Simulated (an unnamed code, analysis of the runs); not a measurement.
# Scatterers in a linear Pt chain, part 2 of 2

Which defect blocks the current most, and in which spin?

unnamed code; DFT PBEsol, plane waves, PAW; relaxation of a chain's period (the session's first sound run).

So far, transmission at the energy nearest the Fermi level, one spin: step 5 (the open system, 14 atoms, defect S placed at the side …) 0.434.

## (7) Relaxing the junction, 15 atoms, defect CC set into the chain

This step: DFT PBEsol, plane waves, PAW; relaxation of a junction in a chain, ends held (unnamed code).

System of this step: linear Pt chain, CC set into the chain. The cell holds 15 atoms: 13 Pt and 2 C. Cell: a = 7.500 Å, b = 7.500 Å, c = 32.950 Å, α = 90.0°, β = 90.0°, γ = 90.0°. Regions: held atoms, 7 atoms (7 Pt); free atoms, 8 atoms (6 Pt and 2 C). Vacuum lies along a and b. The structure's axis is c.

8 atoms at the defect are free to relax, while 7 stay where the perfect chain has them, so that the ends still repeat as a lead.

The input, input.yaml:

```yaml
crystal:
  lattice:
    - [7.5, 0.0, 0.0]
    - [0.0, 7.5, 0.0]
    - [0.0, 0.0, 32.9501164106]
  atoms:
    - { symbol: Pt, position: [0.5, 0.5, 0.0] }
    - { symbol: Pt, position: [0.5, 0.5, 0.070460161] }
    - { symbol: Pt, position: [0.5, 0.5, 0.140920321] }
    - { symbol: Pt, position: [0.5, 0.5, 0.211380482] }
    - { symbol: Pt, position: [0.5, 0.5, 0.281840642] }
    - { symbol: Pt, position: [0.5, 0.5, 0.352300803] }
    - { symbol: Pt, position: [0.5, 0.5, 0.422760963] }
    - { symbol: Pt, position: [0.5, 0.5, 0.577239037] }
    - { symbol: Pt, position: [0.5, 0.5, 0.647699197] }
    - { symbol: Pt, position: [0.5, 0.5, 0.718159358] }
    - { symbol: Pt, position: [0.5, 0.5, 0.788619518] }
    - { symbol: Pt, position: [0.5, 0.5, 0.859079679] }
    - { symbol: Pt, position: [0.5, 0.5, 0.929539839] }
    - { symbol: C, position: [0.5, 0.5, 0.483883661] }
    - { symbol: C, position: [0.5, 0.5, 0.522426772] }
kpoints:
  mp_grid: { grid: [1, 1, 2] }
scf:
  occupations: { method: fermi_dirac, width: 0.05 }
hamiltonian:
  xc: pbesol
relax:
  constraints: [{ sites: [0, 1, 2, 3, 10, 11, 12] }]
  f_tol: 0.03
  max_steps: 40
```

Started as:

```console
> dft run input.yaml --threads 4 --pin off --max-ram 8192MiB --backend cpu --events-out ev --progress --plain --runs-dir out
```

Elapsed: 46 s, on 4 threads of Arm Neoverse V1, shared host; peak memory 2.5 GiB; 3 min of CPU time.

The steps of the relaxation:

```tsv
step	energy less that of the first step (eV)	largest force component (eV/Å)
1	0.0000	3.7385
2	-0.3461	1.8391
3	-0.2609	2.4550
4	-0.3855	0.3752
5	-0.3898	0.0360
6	-0.3898	0.0023
```

Relaxation step 3 was tried and not accepted.

Forces are held to the 8 operations that the run works with; a distortion that breaks them can't arise in this run.

The atoms that moved most (Å):

```tsv
atom	dx	dy	dz	length
C14	0.000	0.000	-0.119	0.119
C15	0.000	0.000	-0.088	0.088
Pt7	0.000	0.000	0.082	0.082
Pt8	0.000	0.000	-0.082	0.082
Pt6	0.000	0.000	0.033	0.033
Pt9	0.000	0.000	-0.033	0.033
```

Numbers from this step:

```
energy at zero smearing : -161439.4006 eV
```

The largest force component on a free atom ends at 0.002 eV/Å, under the limit of 0.03. The first C ends nearest to C at 1.30 Å and Pt at 1.81 Å.

## (8) Transmission between the leads, 15 atoms, defect CC set into the chain

This step: DFT PBEsol, plane waves, PAW; transmission of a junction in a chain (unnamed code).

The transmission is computed for this geometry in the same way.

The input, input.yaml:

```yaml
crystal:
  lattice:
    - [7.5, 0.0, 0.0]
    - [0.0, 7.5, 0.0]
    - [0.0, 0.0, 32.9501164106]
  atoms:
    - { symbol: Pt, position: [0.5, 0.5, 0.0] }
    - { symbol: Pt, position: [0.5, 0.5, 0.070460161] }
    - { symbol: Pt, position: [0.5, 0.5, 0.140920321] }
    - { symbol: Pt, position: [0.5, 0.5, 0.211380482] }
    - { symbol: Pt, position: [0.5, 0.5, 0.2819913929] }
    - { symbol: Pt, position: [0.5, 0.5, 0.3533102552] }
    - { symbol: Pt, position: [0.5, 0.5, 0.4252622029] }
    - { symbol: Pt, position: [0.5, 0.5, 0.5747407249] }
    - { symbol: Pt, position: [0.5, 0.5, 0.6466902598] }
    - { symbol: Pt, position: [0.5, 0.5, 0.718009881] }
    - { symbol: Pt, position: [0.5, 0.5, 0.788619518] }
    - { symbol: Pt, position: [0.5, 0.5, 0.859079679] }
    - { symbol: Pt, position: [0.5, 0.5, 0.929539839] }
    - { symbol: C, position: [0.5, 0.5, 0.4802592318] }
    - { symbol: C, position: [0.5, 0.5, 0.5197456009] }
kpoints:
  mp_grid: { grid: [1, 1, 4] }
scf:
  occupations: { method: fermi_dirac, width: 0.05 }
hamiltonian:
  xc: pbesol
output:
  transmission:
    e_range: [-2, 2]
    de: 0.035
    kmesh: [1, 1]
    reduced_basis: true
    leads: [[12, 0]]
  dos: { projected: true, e_range: [-4, 3] }
  write_potential: true
  write_density: true
  volumetric_format: npy
```

Wall time 63 s (4 threads); peak memory 3.5 GiB.

This step gave:

```yaml
energy_at_zero_smearing: -161439.4088 eV
transmission_at_the_energy_nearest_the_fermi_level_one_spin: 2.307
step_of_the_lead_s_hamiltonian: 82.9 meV
conductance_of_the_junction: 2.304 G₀
```

The transmission, one spin by energy, zero at the Fermi level:

```tsv
energy (eV)	transmission, one spin
-2.000	1.73
-1.790	1.79
-1.615	1.90
-1.405	1.99
-1.195	2.04
-0.985	2.03
-0.810	1.99
-0.600	2.00
-0.390	2.13
-0.215	2.29
-0.110	2.33
-0.005	2.31
0.205	2.30
0.415	2.22
0.590	2.14
0.800	1.92
1.010	0.121
1.185	0.0827
1.395	0.0757
1.605	0.0708
1.815	0.0670
```

Table of open channels of the lead, one spin by energy, zero at the Fermi level:

energy (eV), open channels of the lead, one spin and a bar from the least value:
```
    -2.00       3.00 ############
    -1.90       3.00 ############
    -1.79       4.00 ##################
    -1.69       4.00 ##################
    -1.58       6.00 ##############################
    -1.48       6.00 ##############################
    -1.37       6.00 ##############################
    -1.23       6.00 ##############################
    -1.12       6.00 ##############################
    -1.02       6.00 ##############################
    -0.92       6.00 ##############################
    -0.81       6.00 ##############################
    -0.70       6.00 ##############################
    -0.60       6.00 ##############################
    -0.49       6.00 ##############################
    -0.39       4.00 ##################
    -0.28       4.00 ##################
    -0.18       4.00 ##################
    -0.07       4.00 ##################
    -0.01       4.00 ##################
     0.07       4.00 ##################
     0.17       4.00 ##################
     0.28       4.00 ##################
     0.38       4.00 ##################
     0.48       3.00 ############
     0.59       3.00 ############
     0.69       3.00 ############
     0.80       3.00 ############
     0.91       3.00 ############
     1.01       3.00 ############
     1.11       1.00 
     1.22       1.00 
     1.36       1.00 
     1.47       1.00 
     1.57       1.00 
     1.68       1.00 
     1.78       1.00 
     1.89       1.00 
     1.99       1.00
```

Projected DOS an atom over height of the atomic layer and energy from the Fermi level. Layers: Pt Pt Pt Pt Pt Pt C C Pt Pt Pt Pt Pt Pt Pt (hydrogen named only where alone); broadened by a Gaussian of 0.15 eV, since few k-points sample the long cell.

Values in states/eV, 22 rows by 15 columns, each cell a mean:
```
0.22 0.06 0.48 0.44 0.05 0.24 0.18 0.18 0.24 0.05 0.44 0.48 0.06 0.22 0.57
0.36 0.30 0.38 0.33 0.22 0.24 0.13 0.13 0.24 0.22 0.33 0.38 0.30 0.36 0.46
1.03 0.95 0.90 0.87 0.79 0.69 0.39 0.39 0.69 0.79 0.87 0.90 0.95 1.03 1.06
1.11 0.99 0.89 1.25 1.15 0.98 0.62 0.62 0.98 1.15 1.25 0.89 0.99 1.11 0.95
1.57 1.45 1.26 1.65 1.35 0.97 0.57 0.57 0.97 1.35 1.65 1.26 1.45 1.57 1.30
1.44 1.71 1.57 1.50 1.58 1.22 0.50 0.50 1.22 1.58 1.50 1.57 1.71 1.44 1.13
1.09 1.21 1.51 1.27 1.60 1.44 0.46 0.46 1.44 1.60 1.27 1.51 1.21 1.09 1.49
2.19 2.07 3.10 3.04 3.32 2.67 0.48 0.48 2.67 3.32 3.04 3.10 2.07 2.19 3.84
3.48 3.21 4.39 3.95 4.38 5.23 0.43 0.43 5.23 4.38 3.95 4.39 3.21 3.48 4.76
4.02 3.41 3.62 3.52 2.92 5.72 0.40 0.40 5.72 2.92 3.52 3.62 3.41 4.02 2.85
3.65 3.71 3.10 3.75 4.11 5.35 0.52 0.52 5.35 4.11 3.75 3.10 3.71 3.65 3.12
3.67 3.89 3.34 4.41 5.56 3.09 0.35 0.35 3.09 5.56 4.41 3.34 3.89 3.67 3.66
4.62 5.23 4.36 4.68 3.92 1.21 0.42 0.42 1.21 3.92 4.68 4.36 5.23 4.62 4.18
2.98 3.50 2.71 1.95 1.74 0.54 0.45 0.45 0.54 1.74 1.95 2.71 3.50 2.98 2.87
1.31 0.95 1.18 0.67 1.11 0.52 0.45 0.45 0.52 1.11 0.67 1.18 0.95 1.31 0.91
0.59 0.47 0.58 0.49 0.65 0.45 0.32 0.32 0.45 0.65 0.49 0.58 0.47 0.59 0.48
0.34 0.88 0.39 0.85 0.58 0.67 0.34 0.34 0.67 0.58 0.85 0.39 0.88 0.34 0.93
0.96 0.69 0.90 0.80 0.99 0.72 0.46 0.46 0.72 0.99 0.80 0.90 0.69 0.96 0.67
1.39 0.58 1.12 0.96 1.04 0.97 0.51 0.51 0.97 1.04 0.96 1.12 0.58 1.39 0.43
0.81 0.61 0.86 0.80 0.81 1.07 0.41 0.41 1.07 0.81 0.80 0.86 0.61 0.81 0.76
0.79 0.67 0.89 0.96 1.02 1.23 0.45 0.45 1.23 1.02 0.96 0.89 0.67 0.79 1.02
0.89 0.80 0.89 1.17 1.31 1.41 0.63 0.63 1.41 1.31 1.17 0.89 0.80 0.89 1.13
```
Columns: height of the atomic layer (Å) from 2.32 to 33.0 (not evenly spaced); rows upwards: energy from the Fermi level (eV) from -3.98 to 1.47.

The conductance is 2.30 G₀, with 4 channels a spin open in the lead. The lead's Hamiltonian steps by 82.9 meV, which the program calls too much for a lead.

## (9) Landauer integrals, 15 atoms

This step: Landauer integrals over the computed T(E), interpolated linearly between its energies (analysis of the runs above).

Numbers from this step:

| Quantity | Value |
| --- | --- |
| conductance at 300 K, interpolated from T(E) | 2.304 G₀ |
| thermopower at 300 K | 0.9134 μV/K |
| Lorenz number over L0 | 0.9990 |

T(E) held rigid; rough near sharp steps of T(E). Conductance at 300 K against shift of the leads' level:

```tsv
shift of the leads' level (eV)	conductance at 300 K (G₀)
-1.65	1.87
-1.55	1.93
-1.45	1.97
-1.40	1.99
-1.30	2.01
-1.20	2.03
-1.10	2.04
-1.05	2.04
-0.95	2.02
-0.85	2.00
-0.75	1.99
-0.65	2.00
-0.60	2.01
-0.50	2.05
-0.40	2.13
-0.30	2.22
-0.20	2.30
-0.15	2.32
-0.05	2.32
0.05	2.29
0.15	2.29
0.20	2.30
0.30	2.29
0.40	2.23
0.50	2.17
0.60	2.14
0.65	2.13
0.75	2.02
0.85	1.55
0.95	0.654
1.05	0.137
1.10	0.0944
1.20	0.0823
1.30	0.0786
1.40	0.0756
1.45	0.0743
1.55	0.0720
1.65	0.0699
```

T(E) held rigid; rough near sharp steps of T(E). The thermopower at 300 K by shift of the leads' level:

```tsv
shift of the leads' level (eV)	thermopower at 300 K (μV/K)
-1.65	-2.54
-1.55	-1.91
-1.40	-1.09
-1.30	-0.867
-1.20	-0.465
-1.10	0.0801
-0.95	0.652
-0.85	0.568
-0.75	0.135
-0.65	-0.583
-0.50	-2.09
-0.40	-2.96
-0.30	-2.99
-0.15	-0.890
-0.05	0.643
0.05	0.728
0.15	-0.469
0.30	1.29
0.40	2.27
0.50	1.50
0.65	1.42
0.75	8.82
0.85	34.8
0.95	91.9
1.10	40.7
1.20	5.02
1.30	3.05
1.40	2.64
1.55	2.21
1.65	2.01
```

The two levels move by half the bias each and T(E) is held rigid. Current from the zero-bias T(E) against bias:

```tsv
bias (V)	current from the zero-bias T(E) (μA)
0.000	0
0.100	17.9
0.200	35.7
0.300	53.5
0.400	71.4
0.500	89.1
0.600	107
0.700	124
0.800	141
0.900	158
1.000	174
1.100	190
1.200	207
1.300	223
1.400	238
1.500	254
1.600	269
1.700	284
1.800	297
1.900	308
2.000	318
```

The thermopower is 0.913 μV/K. The Lorenz ratio is 1.00, where the Wiedemann-Franz law gives 1. Moving the level by up to 0.1 eV either way gives -0.011 to 0.91 μV/K.

## (10) A repeat with changed settings

This step: DFT PBEsol, plane waves, PAW; transmission of a junction in a chain; changed: output.transmission.e_range = [-0.1, 0.1], output.transmission.de = 0.1, output.transmission.temperature = 150.0 (unnamed code).

System of this step: linear Pt chain, S placed at the side, bridge site. The cell holds 14 atoms: 13 Pt and 1 S. Cell: a = 7.500 Å, b = 7.500 Å, c = 30.182 Å, α = 90.0°, β = 90.0°, γ = 90.0°. Regions: held atoms, 7 atoms (7 Pt); free atoms, 7 atoms (6 Pt and 1 S). Vacuum lies along a and b. The structure's axis is c.

The atoms of the transmission run (S placed at the side, bridge site) are kept and the input is varied, to see whether the result depends on it. The ELF is not written this time.

The input, input.yaml:

```yaml
crystal:
  lattice:
    - [7.5, 0.0, 0.0]
    - [0.0, 7.5, 0.0]
    - [0.0, 0.0, 30.1817164106]
  atoms:
    - { symbol: Pt, position: [0.5, 0.5, 0.0] }
    - { symbol: Pt, position: [0.5, 0.5, 0.076923077] }
    - { symbol: Pt, position: [0.5, 0.5, 0.153846154] }
    - { symbol: Pt, position: [0.5, 0.5, 0.230769231] }
    - { symbol: Pt, position: [0.5, 0.6782644363, 0.293596203] }
    - { symbol: Pt, position: [0.5, 0.8346849881, 0.3615595415] }
    - { symbol: Pt, position: [0.5, 0.6624182582, 0.4280704345] }
    - { symbol: Pt, position: [0.5, 0.631632991, 0.5639782495] }
    - { symbol: Pt, position: [0.5, 0.467301106, 0.6308051994] }
    - { symbol: Pt, position: [0.5, 0.6273750211, 0.6986181362] }
    - { symbol: Pt, position: [0.5, 0.5, 0.769230769] }
    - { symbol: Pt, position: [0.5, 0.5, 0.846153846] }
    - { symbol: Pt, position: [0.5, 0.5, 0.923076923] }
    - { symbol: S, position: [0.5, 0.6432908674, 0.4959649909] }
kpoints:
  mp_grid: { grid: [1, 1, 4] }
scf:
  occupations: { method: fermi_dirac, width: 0.05 }
hamiltonian:
  xc: pbesol
output:
  transmission:
    e_range: [-0.1, 0.1]
    de: 0.1
    kmesh: [1, 1]
    reduced_basis: true
    leads: [[12, 0]]
    temperature: 150.0
  dos: { projected: true, e_range: [-4, 3] }
  write_potential: true
  write_density: true
  volumetric_format: npy
```

Elapsed: 35 s, on 4 threads; peak memory 2.8 GiB.

Numbers from this step:

| Property | Result |
| --- | --- |
| energy at zero smearing | -161837.1247 eV |
| transmission at the energy nearest the Fermi level, one spin | 0.4329 |
| step of the lead's Hamiltonian | 49.8 meV |

Table of transmission, one spin by energy, zero at the Fermi level:

```tsv
energy (eV)	transmission, one spin
-0.1000	0.462
0.0000	0.433
0.1000	0.417
```

The open channels of the lead, one spin stays at 4 for energy from -0.1 to 0.1 eV.

It took 35 s against 62 s for the run it varies; the program gives no conductance for this window, step and temperature, so that result is lost.

The transmission at the energy nearest the Fermi level, one spin, channels at the energy nearest the Fermi level, one spin and step of the lead's Hamiltonian stay within 0.2 % plus 0.001 of the run it varies.

## (11) Summary of results

```json
{"conductance of the perfect wire": "4.00 G₀", "conductance, S placed at the side, bridge site": "0.434 G₀", "thermopower, S placed at the side, bridge site": "3.64 μV/K", "conductance, CC set into the chain": "2.30 G₀", "thermopower, CC set into the chain": "0.913 μV/K"}
```

The lowest conductance comes with S placed at the side, bridge site (0.434 G₀) and the highest with CC set into the chain (2.30 G₀). With S placed at the side, bridge site, 11 % of the conductance of that run's own lead (4.00 G₀) is left, so it blocks most of the current. With CC set into the chain, 58 % of the conductance of that run's own lead (4.00 G₀) is left. Transport is coherent and elastic here: the atoms are frozen, so scattering by vibrations plays no part. With S placed at the side, bridge site several atoms of the wire itself moved far in the relaxation, so the changed stretch between the held leads may scatter as well as the defect. Adsorbates are named by the site where they were placed; the distances after each relaxation show where they ended. Spin-orbit coupling is left out, which matters for the bands of heavy atoms. In 3 runs the program finds the step of the lead's Hamiltonian too large, so longer leads may change the transmission. A junction with open d shells ran without spin, and none was tried there; atoms at the junction may want a moment. The program marked the mesh across the current as unconverged: one point across may be too few, as where atoms come near their images or a face has no vacuum. The lead's cell of one atom keeps the chain straight and evenly spaced; a zigzag or dimerised form may lie lower.

[Logs are printed without paths, hosts, clocks, repeated set-up lines and the standing remarks that a program may print on its own settings, such as how far it seeks lower states.]

[Hosts, paths, dates, database ids (printed as entryN), source tags and the programs' standing remarks are cut or masked in the printed files.]
